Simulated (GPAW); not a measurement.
# free-standing square Fe monolayer, spacing 3.024 A: cost and accuracy of all numerical settings together

Aim: see how far moments and order energies of free-standing square Fe monolayer, spacing 3.024 A move with all numerical settings together, and what each rung costs.

Calculated with GPAW 26.7.0; LDA; plane waves with GPAW's PAW setups, scalar-relativistic.

## Step 1: Set-up

The cell holds 1 atom: 1 Fe. Cell: a = 3.024 Å, b = 3.024 Å, c = 14.000 Å, α = 90.0°, β = 90.0°, γ = 90.0°. model lattice. Vacuum lies along c.

Structure file:

```cif
data_structure
_symmetry_space_group_name_H-M 'P 1'
_symmetry_Int_Tables_number 1
_cell_length_a 3.0240
_cell_length_b 3.0240
_cell_length_c 14.0000
_cell_angle_alpha 90.000
_cell_angle_beta 90.000
_cell_angle_gamma 90.000
_cell_volume 128.02
loop_
_atom_site_label
_atom_site_type_symbol
_atom_site_fract_x
_atom_site_fract_y
_atom_site_fract_z
_atom_site_occupancy
Fe1 Fe 0.00000 0.00000 0.50000 1
```

## Step 2: Rung 1 (280 eV, mesh 4×4×1), start ferro +

Several settings change at once from rung to rung, from a quick look to a careful run; the headings and inputs name them.

order1.py

```python
import json
import numpy as np
from ase import Atoms
from ase.parallel import paropen, parprint
from gpaw import GPAW

atoms = Atoms(['Fe'],
    cell=[[3.024, 0.0, 0.0],
         [0.0, 3.024, 0.0],
         [0.0, 0.0, 14.0]],
    scaled_positions=[[0.0, 0.0, 0.5]],
    pbc=True,
    magmoms=[2.8])
atoms.calc = GPAW(mode={'name': 'pw', 'ecut': 280},
    xc='LDA',
    kpts={'size': (4, 4, 1), 'gamma': True},
    occupations={'name': 'fermi-dirac', 'width': 0.2},
    convergence={'density': 1e-05, 'energy': 1e-05},
    maxiter=200,
    txt='order1.txt')
e = atoms.get_potential_energy(force_consistent=True)
res = {'free_energy': e, 'energy_sigma0': atoms.get_potential_energy(), 'fermi_energy': atoms.calc.get_fermi_level()}
res['moments'] = atoms.get_magnetic_moments().tolist()
res['total'] = atoms.get_magnetic_moment()
parprint('site moments (muB):', np.round(res['moments'], 3))
parprint(f"total moment: {res['total']:.3f} muB")
parprint(f'free energy: {e:.6f} eV')
atoms.calc.write('order1.gpw')
with paropen('results.json', 'w') as f:
    json.dump(res, f)
```

Started as:

```sh
> OMP_NUM_THREADS=1 python3 order1.py > order1.log
```

Numbers of over 12 decimals in the logs are rounded to 6 here.

What it wrote:

```text
site moments (muB): [2.945]
total moment: 3.153 muB
free energy: -6.057639 eV

--- order1.txt ---
Input parameters:
  mode=PW(ecut=280),
  convergence={'density': 1e-05, 'energy': 1e-05},
  kpts=MonkhorstPack(size=(4, 4, 1), gamma=True),
  maxiter=200,
  occupations=Occupations(name='fermi-dirac', width=0.2),
  xc=XC(name='LDA')

Diagonalizing LCAO Hamiltonian
Converting LCAO to pw mode
   .------.
  /|      |
 * |      |
 | |      |
 | |      |
 | |      |
 | |      |
 | |      |
 | |      |
 | |      |
 Fe|      |
 | |      |
 | |      |
 | |      |
 | |      |
 | |      |
 | |      |
 | .------.
 |/      /
 *------*

Atoms  # Å, Bohr magnetons
|   | symbol |        x |        y |        z |    initial magnetic moments |
|---|--------|----------|----------|----------|-----------------------------|
| 0 |     Fe | 0.000000 | 0.000000 | 7.000000 | ( 0.0000,  0.0000,  2.8000) |

Unit cell  # Å
| periodic |        x |        y |         z |   lengths |    angles |
|----------|----------|----------|-----------|-----------|-----------|
|      yes | 3.024000 | 0.000000 |  0.000000 |  3.024000 | 90.000000 |
|      yes | 0.000000 | 3.024000 |  0.000000 |  3.024000 | 90.000000 |
|      yes | 0.000000 | 0.000000 | 14.000000 | 14.000000 | 90.000000 |

Number of symmetries: 16

BZ-sampling:
  Number of BZ points: 16
  Number of IBZ points: 6

  Monkhorst-Pack size: [4, 4, 1]
  Monkhorst-Pack shift: [0.125, 0.125, 0.0]

Plane wave coefficients: 1392
Cutoff: 280.0 eV

Spin-components: 2 (collinear spins)
Bands:           9
Projectors:      6
Spin-degeneracy: 1
Datatype:        complex128

Parallelization:
  kpt:    1
  domain: 1
  band:   1

Density:
  Valence electrons: 8.0
  Components: 2
  Grid points: [12 12 56]
  Charge: 0.0  # |e|

Potential:
  Grid points: [12 12 56]

[... setups left out ...]
Reference energy: -34557.939371  # eV

eigensolver:
  PPCG
  Converge bands: occupied
  niter=2

density mixing:
  MSR1-Mixer
  Pratt-step length: 0.05
  Maximum mixing coefficient: 0.75
  Old densities: 10
  SVD Regularization: 0.005
  Good broyden scale: 1.0
  Trust region scale: 1.0
  Backstep threshold: 4.0
  History deletion threshold: 6.0
  Fourier metric: weight=20.0, sigma=0.015

occupation numbers:
  Fermi-Dirac:
    width: 0.2000  # eV

poisson solver:
  ecut: 2240.0  # eV

xc functional:
  name: None

convergence criteria:
- Maximum integral of absolute [dens]ity change: 1e-05 electrons / valence electron
- Maximum [total energy] change in last 3 cyles: 1e-05 eV / valence electron
- Maximum integral of absolute [eigenst]ate change: 4e-08 eV^2 / valence electron
maximum number of iterations: 200

SCF iterations
|iter     |      energy | eigst |  dens |  magmom |
|---------|-------------|-------|-------|---------|
|iter:   1|       0s |   -6.282760 | -0.36 |       |  +2.8044|
|iter:   2|       0s |   -6.078871 | -1.39 | -0.71 |  +2.8189|
|iter:   3|       0s |   -5.814633 | -0.95 | -0.78 |  +2.9428|
|iter:   4|       0s |   -5.829264 | -2.27 | -1.14 |  +3.0391|
|iter:   5|       1s |   -5.843079 | -2.53 | -1.40 |  +3.1486|
|iter:   6|       1s |   -5.844308 | -3.48 | -2.13 |  +3.1607|
|iter:   7|       1s |   -5.844430 | -4.14 | -2.64 |  +3.1567|
|iter:   8|       1s |   -5.844529 | -4.59 | -3.04 |  +3.1542|
|iter:   9|       1s |   -5.844574 | -5.06 | -3.48 |  +3.1530|
|iter:  10|       1s |   -5.844579c| -5.50 | -4.28 |  +3.1529|
|iter:  11|       2s |   -5.844579c| -5.90 | -4.66 |  +3.1529|
|iter:  12|       2s |   -5.844583c| -6.32 | -4.83 |  +3.1529|
|iter:  13|       2s |   -5.844582c| -6.65 | -5.05c|  +3.1529|
|iter:  14|       2s |   -5.844582c| -6.93 | -5.54c|  +3.1529|
|iter:  15|       2s |   -5.844582c| -7.29 | -5.48c|  +3.1529|
|iter:  16|       2s |   -5.844582c| -7.52c| -5.95c|  +3.1529|

Converged in 16 steps
Energy contributions relative to reference atoms: (reference = -34557.939371)

Energy contributions:
  Kinetic:          12.096553
  Coulomb:         -10.515405
  Zero:              0.227283
  External:          0.000000
  Xc:               -7.439955
  Entropy:          -0.426114
  Spinorbit:         0.000000
  ----------------------------
  Free energy:      -6.057639
  Extrapolated:     -5.844582

dipole moment: (-7.298062, -7.298062, -0.000070)  # |e|*Ang

Total magnetic moment: (0.000000, 0.000000, 3.152931)

Local magnetic moments
|        x |        y |        z |
|----------|----------|----------|
| 0.000000 | 0.000000 | 2.945326 |  # Fe   0

Fermi level: -2.749
Eigenvalues  # (at kpt = [0.000, 0.000, 0.000])
| band index |      eig [eV] | occ [0-1] |      eig [eV] | occ [0-1] |
|------------|---------------|-----------|---------------|-----------|
|          0 |        -7.039 |     1.000 |        -6.433 |     1.000 |
|          1 |        -5.593 |     1.000 |        -3.410 |     0.965 |
|          2 |        -5.386 |     1.000 |        -2.827 |     0.596 |
|          3 |        -4.903 |     1.000 |        -2.058 |     0.030 |
|          4 |        -4.903 |     1.000 |        -2.058 |     0.030 |
|          5 |        -4.585 |     1.000 |        -1.825 |     0.010 |
|          6 |        -2.081 |     0.034 |        -1.601 |     0.003 |
|          7 |         0.989 |     0.000 |         1.073 |     0.000 |
|          8 |         2.183 |     0.000 |         2.236 |     0.000 |

No gap
No difference between direct/indirect transitions
```

Wall time 4 s (1 MPI rank of Arm Neoverse V2, shared host); peak memory 0.13 GiB.

Read from the output:

- magnetization: 3.153 μB
- final state: ferromagnetic
- largest moment: 2.945 μB

After 16 cycles the largest moment stands at 2.95 μB.

## Step 3: Rung 1 (280 eV, mesh 2×4×1), start antiferro q=(1/2,1/2,0) +-

The second start gives the energy difference between the two end states, the quantity that is followed up the ladder. Its q is in fractions of the reciprocal vectors of the first run's cell.

order2.py

```python
import json
import numpy as np
from ase import Atoms
from ase.parallel import paropen, parprint
from gpaw import GPAW

atoms = Atoms(['Fe', 'Fe'],
    cell=[[6.048, 0.0, 0.0],
         [3.024, 3.024, 0.0],
         [0.0, 0.0, 14.0]],
    scaled_positions=[[0.0, 0.0, 0.5],
         [0.5, 0.0, 0.5]],
    pbc=True,
    magmoms=[2.8, -2.8])
atoms.calc = GPAW(mode={'name': 'pw', 'ecut': 280},
    xc='LDA',
    kpts={'size': (2, 4, 1), 'gamma': True},
    occupations={'name': 'fermi-dirac', 'width': 0.2},
    convergence={'density': 1e-05, 'energy': 1e-05},
    maxiter=200,
    txt='order2.txt')
e = atoms.get_potential_energy(force_consistent=True)
res = {'free_energy': e, 'energy_sigma0': atoms.get_potential_energy(), 'fermi_energy': atoms.calc.get_fermi_level()}
res['moments'] = atoms.get_magnetic_moments().tolist()
res['total'] = atoms.get_magnetic_moment()
parprint('site moments (muB):', np.round(res['moments'], 3))
parprint(f"total moment: {res['total']:.3f} muB")
parprint(f'free energy: {e:.6f} eV')
atoms.calc.write('order2.gpw')
with paropen('results.json', 'w') as f:
    json.dump(res, f)
```

Started as:

```sh
> OMP_NUM_THREADS=1 python3 order2.py > order2.log
```

What it wrote:

```text
UserWarning: Initial realspace grid (24,18,56) inconsistent with symmetries.
UserWarning: Using symmetrized grid: (24,24,56).

site moments (muB): [ 2.957 -2.957]
total moment: -0.000 muB
free energy: -11.971670 eV

--- order2.txt ---
Input parameters:
  mode=PW(ecut=280),
  convergence={'density': 1e-05, 'energy': 1e-05},
  kpts=MonkhorstPack(size=(2, 4, 1), gamma=True),
  maxiter=200,
  occupations=Occupations(name='fermi-dirac', width=0.2),
  xc=XC(name='LDA')

Diagonalizing LCAO Hamiltonian
Converting LCAO to pw mode

       Fe     Fe

Atoms  # Å, Bohr magnetons
|   | symbol |        x |        y |        z |    initial magnetic moments |
|---|--------|----------|----------|----------|-----------------------------|
| 0 |     Fe | 0.000000 | 0.000000 | 7.000000 | ( 0.0000,  0.0000,  2.8000) |
| 1 |     Fe | 3.024000 | 0.000000 | 7.000000 | ( 0.0000,  0.0000, -2.8000) |

Number of symmetries: 8

BZ-sampling:
  Number of BZ points: 8
  Number of IBZ points: 5

  Monkhorst-Pack size: [2, 4, 1]
  Monkhorst-Pack shift: [0.25, 0.125, 0.0]

Plane wave coefficients: 2784
Cutoff: 280.0 eV

Spin-components: 2 (collinear spins)
Bands:           14
Projectors:      12
Spin-degeneracy: 1
Datatype:        complex128

Parallelization:
  kpt:    1
  domain: 1
  band:   1

Density:
  Valence electrons: 16.0
  Components: 2
  Grid points: [24 24 56]
  Charge: 0.0  # |e|

Potential:
  Grid points: [24 24 56]

[... setups left out ...]
Reference energy: -69115.878741  # eV

convergence criteria:
- Maximum integral of absolute [dens]ity change: 1e-05 electrons / valence electron
[...]
|iter:  12|       8s |  -11.430617c| -6.24 | -4.23 |  -0.0000|
|iter:  13|       9s |  -11.430632c| -6.63 | -4.27 |  -0.0000|
|iter:  14|       9s |  -11.430637c| -6.98 | -4.57 |  -0.0000|
|iter:  15|      10s |  -11.430637c| -7.28 | -5.11c|  -0.0000|
|iter:  16|      11s |  -11.430637c| -7.53c| -5.21c|  -0.0000|

Converged in 16 steps
Energy contributions relative to reference atoms: (reference = -69115.878741)

Energy contributions:
  Kinetic:          25.079293
  Coulomb:         -21.685917
  Zero:              0.451680
  External:          0.000000
  Xc:              -14.734661
  Entropy:          -1.082065
  Spinorbit:         0.000000
  ----------------------------
  Free energy:     -11.971670
  Extrapolated:    -11.430637

dipole moment: (-29.246039, -14.623003, -0.000140)  # |e|*Ang

Total magnetic moment: (0.000000, 0.000000, -0.000001)

Local magnetic moments
|        x |        y |         z |
|----------|----------|-----------|
| 0.000000 | 0.000000 |  2.956813 |  # Fe   0
| 0.000000 | 0.000000 | -2.956813 |  # Fe   1

Fermi level: -2.712
Eigenvalues  # (at kpt = [0.000, 0.000, 0.000])
| band index |      eig [eV] | occ [0-1] |      eig [eV] | occ [0-1] |
|------------|---------------|-----------|---------------|-----------|
|          0 |        -6.795 |     1.000 |        -6.795 |     1.000 |
|          1 |        -5.500 |     1.000 |        -5.500 |     1.000 |
|          2 |        -5.259 |     1.000 |        -5.259 |     1.000 |
|          3 |        -5.235 |     1.000 |        -5.235 |     1.000 |
|          4 |        -5.235 |     1.000 |        -5.235 |     1.000 |
[...]
|         10 |        -2.249 |     0.090 |        -2.249 |     0.090 |
|         11 |        -1.959 |     0.023 |        -1.959 |     0.023 |
|         12 |         1.091 |     0.000 |         1.091 |     0.000 |
|         13 |         1.091 |     0.000 |         1.091 |     0.000 |

No gap
No difference between direct/indirect transitions
```

The job ended after 13 s (1 MPI rank; peak memory 0.19 GiB).

Numbers from this step:

| Quantity | Value |
| --- | --- |
| magnetization | 0 μB |
| final state | antiferromagnetic |
| largest moment | 2.957 μB |

This start lies +71.8 meV a seeded atom from the first; its largest moment is 2.96 μB.

## Step 4: Rung 2 (380 eV, mesh 6×6×1), start ferro +

order1.py is the script of step 2 with these lines changed:

```diff
@@ -13,6 +13,6 @@
     magmoms=[2.8])
-atoms.calc = GPAW(mode={'name': 'pw', 'ecut': 280},
+atoms.calc = GPAW(mode={'name': 'pw', 'ecut': 380},
     xc='LDA',
-    kpts={'size': (4, 4, 1), 'gamma': True},
-    occupations={'name': 'fermi-dirac', 'width': 0.2},
+    kpts={'size': (6, 6, 1), 'gamma': True},
+    occupations={'name': 'fermi-dirac', 'width': 0.15},
     convergence={'density': 1e-05, 'energy': 1e-05},
```

Started as:

```sh
> OMP_NUM_THREADS=1 python3 order1.py > order1.log
```

What it wrote:

```text
site moments (muB): [3.064]
total moment: 3.304 muB
free energy: -6.085265 eV

--- order1.txt ---
Input parameters:
  mode=PW(ecut=380),
  convergence={'density': 1e-05, 'energy': 1e-05},
  kpts=MonkhorstPack(size=(6, 6, 1), gamma=True),
  maxiter=200,
  occupations=Occupations(name='fermi-dirac', width=0.15),
  xc=XC(name='LDA')

Diagonalizing LCAO Hamiltonian
Converting LCAO to pw mode
   .------.
  /|      |
[...]
|          3 |        -5.114 |     1.000 |        -2.189 |     0.013 |
|          4 |        -5.114 |     1.000 |        -2.189 |     0.013 |
|          5 |        -4.791 |     1.000 |        -1.802 |     0.001 |
|          6 |        -2.100 |     0.007 |        -1.723 |     0.001 |
|          7 |         0.985 |     0.000 |         1.075 |     0.000 |
|          8 |         2.196 |     0.000 |         2.258 |     0.000 |

No gap
No difference between direct/indirect transitions


[key lines of the parts left out:]
Free energy:      -6.085265
Converged in 19 steps
dipole moment: (-7.320699, -7.320699, -0.000070)  # |e|*Ang
Fermi level: -2.837
```

Wall time 8.6 s (1 MPI rank); peak memory 0.15 GiB.

This step gave:

* magnetization: 3.304 μB
* final state: ferromagnetic
* largest moment: 3.064 μB

The largest moment moves by +0.12 μB from rung 1, at 2.2 times its CPU time.

## Step 5: Rung 2 (380 eV, mesh 3×6×1), start antiferro q=(1/2,1/2,0) +-

order2.py is the script of step 3 with these lines changed:

```diff
@@ -14,6 +14,6 @@
     magmoms=[2.8, -2.8])
-atoms.calc = GPAW(mode={'name': 'pw', 'ecut': 280},
+atoms.calc = GPAW(mode={'name': 'pw', 'ecut': 380},
     xc='LDA',
-    kpts={'size': (2, 4, 1), 'gamma': True},
-    occupations={'name': 'fermi-dirac', 'width': 0.2},
+    kpts={'size': (3, 6, 1), 'gamma': True},
+    occupations={'name': 'fermi-dirac', 'width': 0.15},
     convergence={'density': 1e-05, 'energy': 1e-05},
```

Started as:

```sh
> OMP_NUM_THREADS=1 python3 order2.py > order2.log
```

What it wrote:

```text
UserWarning: Initial realspace grid (28,20,63) inconsistent with symmetries.
UserWarning: Using symmetrized grid: (28,28,63).

site moments (muB): [ 3.067 -3.067]
total moment: 0.000 muB
free energy: -11.861853 eV

--- order2.txt ---
Input parameters:
  mode=PW(ecut=380),
  convergence={'density': 1e-05, 'energy': 1e-05},
  kpts=MonkhorstPack(size=(3, 6, 1), gamma=True),
  maxiter=200,
[...]
|          3 |        -5.445 |     1.000 |        -5.445 |     1.000 |
|          4 |        -5.445 |     1.000 |        -5.445 |     1.000 |
[...]
|         10 |        -2.380 |     0.055 |        -2.380 |     0.055 |
|         11 |        -1.970 |     0.004 |        -1.970 |     0.004 |
|         12 |         1.081 |     0.000 |         1.081 |     0.000 |
|         13 |         1.081 |     0.000 |         1.081 |     0.000 |

No gap
No difference between direct/indirect transitions


[key lines of the parts left out:]
Free energy:     -11.861853
Converged in 21 steps
dipole moment: (-29.319063, -14.659516, -0.000140)  # |e|*Ang
Fermi level: -2.807
```

Elapsed: 41 s, on 1 MPI rank; peak memory 0.24 GiB.

Read from the output:

| Property | Result |
| --- | --- |
| magnetization | 0 μB |
| final state | antiferromagnetic |
| largest moment | 3.067 μB |

This start lies +154.3 meV a seeded atom from the first, a change of +82.5 meV since rung 1; its largest moment is 3.07 μB.

## Step 6: Rung 3 (500 eV, mesh 8×8×1), start ferro +

order1.py is the script of step 4 with these lines changed:

```diff
@@ -13,6 +13,6 @@
     magmoms=[2.8])
-atoms.calc = GPAW(mode={'name': 'pw', 'ecut': 380},
+atoms.calc = GPAW(mode={'name': 'pw', 'ecut': 500},
     xc='LDA',
-    kpts={'size': (6, 6, 1), 'gamma': True},
-    occupations={'name': 'fermi-dirac', 'width': 0.15},
+    kpts={'size': (8, 8, 1), 'gamma': True},
+    occupations={'name': 'fermi-dirac', 'width': 0.1},
     convergence={'density': 1e-05, 'energy': 1e-05},
```

Started as:

```sh
> OMP_NUM_THREADS=1 python3 order1.py > order1.log
```

What it wrote:

```text
site moments (muB): [3.118]
total moment: 3.395 muB
free energy: -6.147084 eV

--- order1.txt ---
Input parameters:
  mode=PW(ecut=500),
  convergence={'density': 1e-05, 'energy': 1e-05},
  kpts=MonkhorstPack(size=(8, 8, 1), gamma=True),
  maxiter=200,
  occupations=Occupations(name='fermi-dirac', width=0.1),
  xc=XC(name='LDA')

Diagonalizing LCAO Hamiltonian
Converting LCAO to pw mode
   .------.
  /|      |
[...]
|          3 |        -5.184 |     1.000 |        -2.245 |     0.002 |
|          4 |        -5.184 |     1.000 |        -2.245 |     0.002 |
|          5 |        -4.871 |     1.000 |        -1.774 |     0.000 |
|          6 |        -2.114 |     0.001 |        -1.743 |     0.000 |
|          7 |         0.985 |     0.000 |         1.084 |     0.000 |
|          8 |         2.195 |     0.000 |         2.267 |     0.000 |

No gap
No difference between direct/indirect transitions


[key lines of the parts left out:]
Free energy:      -6.147084
Converged in 20 steps
dipole moment: (-7.325530, -7.325530, -0.000070)  # |e|*Ang
Fermi level: -2.855
```

The job ended after 16 s (1 MPI rank; peak memory 0.18 GiB).

Numbers from this step:

- magnetization: 3.395 μB
- final state: ferromagnetic
- largest moment: 3.118 μB

The largest moment moves by +0.05 μB from rung 2, at 1.9 times its CPU time.

## Step 7: Rung 3 (500 eV, mesh 4×8×1), start antiferro q=(1/2,1/2,0) +-

order2.py is the script of step 5 with these lines changed:

```diff
@@ -14,6 +14,6 @@
     magmoms=[2.8, -2.8])
-atoms.calc = GPAW(mode={'name': 'pw', 'ecut': 380},
+atoms.calc = GPAW(mode={'name': 'pw', 'ecut': 500},
     xc='LDA',
-    kpts={'size': (3, 6, 1), 'gamma': True},
-    occupations={'name': 'fermi-dirac', 'width': 0.15},
+    kpts={'size': (4, 8, 1), 'gamma': True},
+    occupations={'name': 'fermi-dirac', 'width': 0.1},
     convergence={'density': 1e-05, 'energy': 1e-05},
```

Started as:

```sh
> OMP_NUM_THREADS=1 python3 order2.py > order2.log
```

What it wrote:

```text
UserWarning: Initial realspace grid (32,24,75) inconsistent with symmetries.
UserWarning: Using symmetrized grid: (32,32,75).

site moments (muB): [ 3.088 -3.088]
total moment: -0.000 muB
free energy: -11.900666 eV

--- order2.txt ---
Input parameters:
  mode=PW(ecut=500),
  convergence={'density': 1e-05, 'energy': 1e-05},
  kpts=MonkhorstPack(size=(4, 8, 1), gamma=True),
  maxiter=200,
[...]
|          3 |        -5.462 |     1.000 |        -5.462 |     1.000 |
|          4 |        -5.462 |     1.000 |        -5.462 |     1.000 |
[...]
|         10 |        -2.417 |     0.020 |        -2.417 |     0.020 |
|         11 |        -1.964 |     0.000 |        -1.964 |     0.000 |
|         12 |         1.097 |     0.000 |         1.097 |     0.000 |
|         13 |         1.097 |     0.000 |         1.097 |     0.000 |

No gap
No difference between direct/indirect transitions


[key lines of the parts left out:]
Free energy:     -11.900666
Converged in 21 steps
dipole moment: (-29.326565, -14.663267, -0.000140)  # |e|*Ang
Fermi level: -2.807
```

It took 73 s on 1 MPI rank; peak memory 0.34 GiB.

This step gave:

| Item | Value |
| --- | --- |
| magnetization | 0 μB |
| final state | antiferromagnetic |
| largest moment | 3.088 μB |

This start lies +196.8 meV a seeded atom from the first, a change of +42.4 meV since rung 2; its largest moment is 3.09 μB.

(Continued in part 2 of 2.)

[Logs and program files are shortened in this print: banners, set-up blocks, solver, clock and traceback lines can be left out without a mark of their own.]

[Logs are printed without paths, hosts, clocks, repeated set-up lines and the standing remarks that a program may print on its own settings, such as how far it seeks lower states.]

[Hosts, paths, dates, database ids (printed as entryN), source tags and the programs' standing remarks are cut or masked in the printed files.]

[Where a cell is said to come from a database of computed structures, the database is the Materials Project.]
